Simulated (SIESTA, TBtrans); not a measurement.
# 5 layers of MgO(001) between ordered CoFe, Fe at both faces (100) leads (relaxed at zero bias, lead layers held): electron transport, part 3 of 5

Aim: how much does the transmission of 5 layers of MgO(001) between ordered CoFe, Fe at both faces (100) leads (relaxed at zero bias, lead layers held) hang on the level of theory, and what does each level cost? The current runs along the third cell vector; the first and last atoms are layers of the leads.

SIESTA 5.4.2 and TBtrans 5.4.2; PBE, numerical atomic orbitals (DZP), PseudoDojo norm-conserving files converted to PSML; other levels are named step by step (the session's first sound run).

So far. Step 2 (Relaxing the channel): The path lists 10 of the run's 11 geometries; the energy of the last one is missing from the table. From the first geometry to the last the energy changes by -0.129 eV. Step 3 (The electrode): SIESTA lists orbital radii in bohr. The longest on the lead's atoms, 6.58 bohr, is 3.48 Å, so two such orbitals overlap up to 6.96 Å; the nearest atoms of layers two apart are 10.20 Å apart.

### 4. Self-consistent junction, 0 V, case PBE, DZP, periodic

This step: PBE, numerical atomic orbitals (DZP), PseudoDojo norm-conserving files converted to PSML; periodic run of the junction (SIESTA 5.4.2).

System of this step: 5 layers of MgO(001) between ordered CoFe, Fe at both faces (100) leads as built, then relaxed. The cell holds 27 atoms: 8 Co, 9 Fe, 5 O and 5 Mg. Its edges and angles: a = 2.857 Å, b = 2.857 Å, c = 35.876 Å, α = 90.0°, β = 90.0°, γ = 90.0°. Regions: left electrode layer, 6 atoms (3 Co and 3 Fe); scattering region, 15 atoms (2 Co, 3 Fe, 5 O and 5 Mg); right electrode layer, 6 atoms (3 Co and 3 Fe). The structure's axis is c.

The junction runs as a periodic cell, and its Hamiltonian is saved for the transmission.

Input file DEV.fdf:

```
SystemLabel DEV
NumberOfAtoms 27
NumberOfSpecies 4
%block ChemicalSpeciesLabel
  1 27 Co
  2 26 Fe
  3 8 O
  4 12 Mg
%endblock ChemicalSpeciesLabel
LatticeConstant 1.0 Ang
%block LatticeVectors
  2.857000 0.000000 0.000000
  0.000000 2.857000 0.000000
  0.000000 0.000000 35.876000
%endblock LatticeVectors
AtomicCoordinatesFormat Ang
%block AtomicCoordinatesAndAtomicSpecies
  0.000000 0.000000 0.714250 1
  1.428500 1.428500 2.142750 2
  0.000000 0.000000 3.571250 1
  1.428500 1.428500 4.999750 2
  0.000000 0.000000 6.428250 1
  1.428500 1.428500 7.856750 2
  -0.000000 0.000000 9.287778 1
  1.428500 1.428500 10.617739 2
  1.428500 1.428500 12.859060 3
  0.000000 -0.000000 12.799607 4
  -0.000000 0.000000 15.032599 3
  1.428500 1.428500 15.034571 4
  1.428500 1.428500 17.228467 3
  0.000000 -0.000000 17.232993 4
  0.000000 -0.000000 19.415358 3
  1.428500 1.428500 19.402657 4
  1.428500 1.428500 21.588579 3
  0.000000 0.000000 21.635519 4
  1.428500 1.428500 23.837433 2
  -0.000000 0.000000 25.173951 1
  1.428500 1.428500 26.616417 2
  0.000000 0.000000 28.019250 1
  1.428500 1.428500 29.447750 2
  0.000000 0.000000 30.876250 1
  1.428500 1.428500 32.304750 2
  0.000000 0.000000 33.733250 1
  1.428500 1.428500 35.161750 2
%endblock AtomicCoordinatesAndAtomicSpecies
%block DM.InitSpin
  1 1.80
  2 2.60
  3 1.80
  4 2.60
  5 1.80
  6 2.60
  7 1.80
  8 2.60
  19 2.60
  20 1.80
  21 2.60
  22 1.80
  23 2.60
  24 1.80
  25 2.60
  26 1.80
  27 2.60
%endblock DM.InitSpin
XC.Functional GGA
XC.Authors PBE
PAO.BasisSize DZP
PAO.EnergyShift 0.01 Ry
PAO.SplitNorm 0.15
Mesh.Cutoff 300 Ry
ElectronicTemperature 300 K
Spin polarized
MaxSCFIterations 200
SCF.MustConverge true
SCF.DM.Tolerance 0.0001
SCF.H.Tolerance 0.001 eV
SCF.Mixer.Method Pulay
SCF.Mixer.Weight 0.05
SCF.Mixer.History 10
WriteMullikenPop 1
%block kgrid.MonkhorstPack
  10 0 0 0.0
  0 10 0 0.0
  0 0 2 0.0
%endblock kgrid.MonkhorstPack
%block TS.Elecs
  Left
  Right
%endblock TS.Elecs
%block TS.Elec.Left
  HS ELEC.TSHS
  DM-init bulk
  chemical-potential Left
  semi-inf-direction -A3
  electrode-position 1
  bulk true
  Eta 0.0001 eV
  Out-of-core false
  tbt.Out-of-core false
%endblock TS.Elec.Left
%block TS.Elec.Right
  HS ELEC.TSHS
  DM-init bulk
  chemical-potential Right
  semi-inf-direction +A3
  electrode-position end -1
  bulk true
  Eta 0.0001 eV
  Out-of-core false
  tbt.Out-of-core false
%endblock TS.Elec.Right
%block TS.ChemPots
  Left
  Right
%endblock TS.ChemPots
%block TS.ChemPot.Left
  mu V/2
  contour.eq
    begin
      C-Left
      T-Left
    end
%endblock TS.ChemPot.Left
%block TS.Contour.C-Left
  part circle
  from -120.0 eV + V/2 to -10 kT + V/2
  points 40
  method g-legendre
%endblock TS.Contour.C-Left
%block TS.Contour.T-Left
  part tail
  from prev to inf
  points 10
  method g-fermi
%endblock TS.Contour.T-Left
%block TS.ChemPot.Right
  mu -V/2
  contour.eq
    begin
      C-Right
      T-Right
    end
%endblock TS.ChemPot.Right
%block TS.Contour.C-Right
  part circle
  from -120.0 eV - V/2 to -10 kT - V/2
  points 40
  method g-legendre
%endblock TS.Contour.C-Right
%block TS.Contour.T-Right
  part tail
  from prev to inf
  points 10
  method g-fermi
%endblock TS.Contour.T-Right
TS.Elecs.Neglect.Principal true
TS.Contours.Eq.Pole 2.5 eV
%block TS.Contours.nEq
  neq
%endblock TS.Contours.nEq
%block TS.Contour.nEq.neq
  part line
  from -|V|/2 - 5 kT to |V|/2 + 5 kT
  delta 0.02 eV
  method mid-rule
%endblock TS.Contour.nEq.neq
Diag.ParallelOverK true
SaveElectrostaticPotential true
DM.UseSaveDM true
SolutionMethod diagon
TS.HS.Save true
```

The run is started by

```sh
OMP_NUM_THREADS=1 mpirun -n 4 siesta DEV.fdf > periodic.scf0.out
```

Log:

```text
[set-up: chosen lines alone; mixer, timer, moment and ruler lines and repeats of a warning are left out throughout]
                           *  WELCOME TO SIESTA  *
reinit: Reading from file DEV.fdf
reinit: System Label: DEV
Semicore shell(s) with  8 electrons included in the valence for Co
Semicore shell(s) with  8 electrons included in the valence for Fe
Semicore shell(s) with  8 electrons included in the valence for Mg
# WARNING: This information might be incomplete!
siesta: System type = bulk
initatomlists: Number of atoms, orbitals, and projectors:     27   433   411
redata: Spin configuration                          = collinear
redata: Mesh Cutoff                                 =   300.0000 Ry
redata: Max. number of SCF Iter                     =      200
Total number of electrons:   360.000000
siesta: k-grid: Number of k-points = 116
Attempting to read DM from file... Failed...
InitMesh: MESH = 30 x 30 x 384 = 345600
InitMesh: Mesh cutoff (required, used) =   300.000   304.736 Ry
[...]
iscf     Eharris(eV)        E_KS(eV)     FreeEng(eV)     dDmax    Ef(eV) dHmax(eV)
   scf:    1   -73842.567600   -74187.669713   -74187.694893  0.622640 -1.770755 86.267164
   scf:    2   -31936.811379   -60735.226597   -60735.271522  0.956119 -3.281040**********
   scf:    3   -68810.205839   -73889.090388   -73889.146328  0.950225 -2.469475212.273948
   scf:    4   -74194.919709   -74160.797984   -74160.827765  0.236580 -2.596015113.369147
   scf:    5   -74192.469949   -74212.506128   -74212.530154  0.134870 -2.631980 86.081258
   scf:    6   -74333.882898   -74283.682959   -74283.707155  0.097227 -3.127660 53.357702
   scf:    7   -74319.281709   -74309.064312   -74309.093488  0.153484 -3.427578 29.076623
   scf:    8   -74318.966280   -74323.837898   -74323.870357  0.149854 -3.792967 15.954399
   scf:    9   -74287.253235   -74312.324360   -74312.357783  0.072861 -4.102643 39.677297
   scf:   10   -74331.909098   -74323.253442   -74323.287122  0.028160 -4.012433 26.874111
   scf:   11   -74332.731961   -74332.013078   -74332.046192  0.032798 -3.902055  2.064809
   scf:   12   -74332.032397   -74332.071825   -74332.105235  0.010578 -3.929081  2.998369
   scf:   13   -74332.156231   -74332.144607   -74332.177544  0.005556 -3.915927  1.472620
   scf:   14   -74332.212199   -74332.188066   -74332.220209  0.006695 -3.902212  1.105759
   scf:   15   -74332.308067   -74332.250497   -74332.281664  0.009896 -3.881994  0.649169
   scf:   16   -74332.337380   -74332.297697   -74332.327849  0.014970 -3.847550  0.668675
   scf:   17   -74332.317403   -74332.309032   -74332.339034  0.002653 -3.838280  0.230208
   scf:   18   -74332.317773   -74332.313798   -74332.343726  0.001750 -3.835046  0.246432
   scf:   19   -74332.319204   -74332.316659   -74332.346575  0.001271 -3.835304  0.212404
   scf:   20   -74332.347645   -74332.332317   -74332.362299  0.008249 -3.829379  0.253175
   scf:   21   -74332.337229   -74332.334813   -74332.364874  0.001951 -3.828217  0.156181
   scf:   22   -74332.338377   -74332.336686   -74332.366853  0.001207 -3.829430  0.051312
   scf:   23   -74332.338209   -74332.337452   -74332.367673  0.000684 -3.827983  0.086163
   scf:   24   -74332.339371   -74332.338423   -74332.368718  0.001100 -3.826445  0.060904
   scf:   25   -74332.340386   -74332.339378   -74332.369790  0.001728 -3.822873  0.082833
   scf:   26   -74332.340112   -74332.339742   -74332.370268  0.001128 -3.821276  0.037467
   scf:   27   -74332.339862   -74332.339817   -74332.370381  0.000316 -3.820781  0.037479
   scf:   28   -74332.340086   -74332.339955   -74332.370559  0.000845 -3.818477  0.021653
   scf:   29   -74332.340048   -74332.340006   -74332.370663  0.000648 -3.816732  0.017788
   scf:   30   -74332.340000   -74332.340003   -74332.370674  0.000277 -3.816369  0.014597
   scf:   31   -74332.340001   -74332.340002   -74332.370679  0.000057 -3.816196  0.009759
   scf:   32   -74332.339960   -74332.339982   -74332.370691  0.000323 -3.816033  0.013985
   scf:   33   -74332.339960   -74332.339971   -74332.370696  0.000167 -3.815687  0.004892
   scf:   34   -74332.339969   -74332.339970   -74332.370696  0.000018 -3.815648  0.003454
   scf:   35   -74332.339956   -74332.339963   -74332.370697  0.000066 -3.815601  0.003380
   scf:   36   -74332.339948   -74332.339956   -74332.370698  0.000069 -3.815529  0.003463
   scf:   37   -74332.339927   -74332.339941   -74332.370699  0.000126 -3.815370  0.002189
   scf:   38   -74332.339940   -74332.339941   -74332.370699  0.000021 -3.815371  0.001483
   scf:   39   -74332.339936   -74332.339938   -74332.370699  0.000025 -3.815386  0.001651
   scf:   40   -74332.339929   -74332.339934   -74332.370700  0.000044 -3.815358  0.001564
   scf:   41   -74332.339924   -74332.339929   -74332.370700  0.000042 -3.815319  0.000450
SCF Convergence by DM+H criterion
max |DM_out - DM_in|         :     0.0000422105
max |H_out - H_in|      (eV) :     0.0004504032
SCF cycle converged after 41 iterations
[...]
siesta: E_KS(eV) =           -74332.3399
[...]
Max    0.169261    constrained
[...]
siesta: Final energy (eV):
siesta:  Band Struct. =  -13015.941491
siesta:       Kinetic =   35068.942635
siesta:       Hartree =   61430.565019
siesta:         Edftu =       0.000000
siesta:       Eso     =       0.000000
siesta:    Ext. field =       0.000000
siesta:         Exch. =  -11517.591116
siesta:         Corr. =    -610.890613
siesta:     Bulk bias =       0.000000
siesta:   Exch.-corr. =  -12128.481728
siesta:  Ion-electron = -159930.472154
siesta:       Ion-ion =    1227.106299
siesta:       Ekinion =       0.000000
siesta: D3 dispersion =       0.000000
siesta:         Total =  -74332.339929
siesta:         Fermi =      -3.815319
siesta: Atomic forces (eV/Ang):
siesta:      1   -0.000000    0.000000   -0.004411
siesta:      2    0.000000   -0.000000   -0.010702
siesta:      3    0.000000   -0.000000    0.030938
siesta:      4   -0.000000    0.000000   -0.018895
siesta:      5    0.000000    0.000000    0.016861
siesta:      6    0.000000   -0.000000   -0.158569
siesta:      7   -0.000000    0.000000   -0.114734
siesta:      8   -0.000000    0.000000   -0.042083
siesta:      9   -0.000000   -0.000000   -0.056538
siesta:     10    0.000000   -0.000000    0.056483
siesta:     11    0.000000    0.000000   -0.002353
siesta:     12    0.000000    0.000000    0.107935
siesta:     13   -0.000000   -0.000000    0.019532
siesta:     14    0.000000    0.000000   -0.169261
siesta:     15    0.000000    0.000000    0.003722
siesta:     16   -0.000000    0.000000    0.157458
siesta:     17   -0.000000   -0.000000    0.020330
siesta:     18    0.000000   -0.000000    0.080320
siesta:     19    0.000000    0.000000   -0.006460
siesta:     20    0.000000   -0.000000    0.143961
siesta:     21    0.000000   -0.000000   -0.039957
siesta:     22   -0.000000   -0.000000    0.083103
siesta:     23   -0.000000   -0.000000    0.051284
siesta:     24    0.000000   -0.000000   -0.018906
siesta:     25   -0.000000    0.000000    0.033277
siesta:     26    0.000000    0.000000   -0.006559
siesta:     27    0.000000    0.000000   -0.028495
siesta: ----------------------------------------
siesta:    Tot   -0.000000   -0.000000    0.127280
[...]
WARNING: BASIS_ENTHALPY and BASIS_HARRIS_ENTHALPY files are deprecated. They will be removed in future releases.
[...]
Mulliken Atomic Populations:
Atom #   charge [q] valence [e]      Sz [e]  Species
     1    -0.008525   17.008525    1.733042  Co
     2     0.008562   15.991438    2.915314  Fe
     3    -0.010543   17.010543    1.730841  Co
     4     0.011988   15.988012    2.918655  Fe
     5    -0.013541   17.013541    1.726728  Co
     6     0.020534   15.979466    2.893373  Fe
     7    -0.059587   17.059587    1.732560  Co
     8     0.105759   15.894241    2.964954  Fe
     9    -0.913166    6.913166    0.033604  O
    10     0.862073    9.137927   -0.059397  Mg
    11    -1.000922    7.000922    0.001795  O
    12     0.996648    9.003352    0.004823  Mg
    13    -1.009902    7.009902    0.000288  O
    14     1.001807    8.998193    0.000068  Mg
    15    -1.007320    7.007320    0.001823  O
    16     0.999146    9.000854    0.004947  Mg
    17    -0.910788    6.910788    0.033595  O
    18     0.865670    9.134330   -0.057922  Mg
    19     0.107760   15.892240    2.978723  Fe
    20    -0.058861   17.058861    1.729612  Co
    21     0.016392   15.983608    2.888467  Fe
    22    -0.015522   17.015522    1.726230  Co
    23     0.013721   15.986279    2.917142  Fe
    24    -0.010400   17.010400    1.732045  Co
    25     0.009473   15.990527    2.915058  Fe
    26    -0.009164   17.009164    1.732839  Co
    27     0.008708   15.991292    2.920447  Fe
-------------------------------------------
 Total    -0.000000               40.119652
[...]
Job completed
Job completed
```

Wall time 14 min (4 MPI ranks of Arm Neoverse V1, shared host); peak memory 1.2 GiB.

Numbers from this step:

* free energy: -74332.3707 eV
* Fermi energy: -3.815 eV
* orbitals: 433

Mulliken moment by element, in μB:

```csv
element,atoms,mean,spread (r.m.s.),least,largest
Co,8,1.73,0.00,1.73,1.73
Fe,9,2.92,0.03,2.89,2.98
O,5,0.01,0.02,0.00,0.03
Mg,5,-0.02,0.03,-0.06,0.01
```

The atoms farthest from the mean of their element:

```csv
atom,"x, y, z (Å)",Mulliken moment (μB)
Fe19,"1.43, 1.43, 23.84",2.98
Fe8,"1.43, 1.43, 10.62",2.96
Mg10,"0.00, 0.00, 12.80",-0.06
Mg18,"0.00, 0.00, 21.64",-0.06
Fe21,"1.43, 1.43, 26.62",2.89
Fe6,"1.43, 1.43, 7.86",2.89
Mg16,"1.43, 1.43, 19.40",0.01
Mg12,"1.43, 1.43, 15.03",0.01
```

This run is periodic; the leads' self-energies come in only at the next step.

(Part 3 of 5 ends here.)

[Logs are printed without paths, hosts, clocks, repeated set-up lines and the standing remarks that a program may print on its own settings, such as how far it seeks lower states.]

[Hosts, paths, dates, database ids (printed as entryN), source tags and the programs' standing remarks are cut or masked in the printed files.]

[The hand estimate by Mott's formula is printed only where it lies within 25 % of the full integral.]
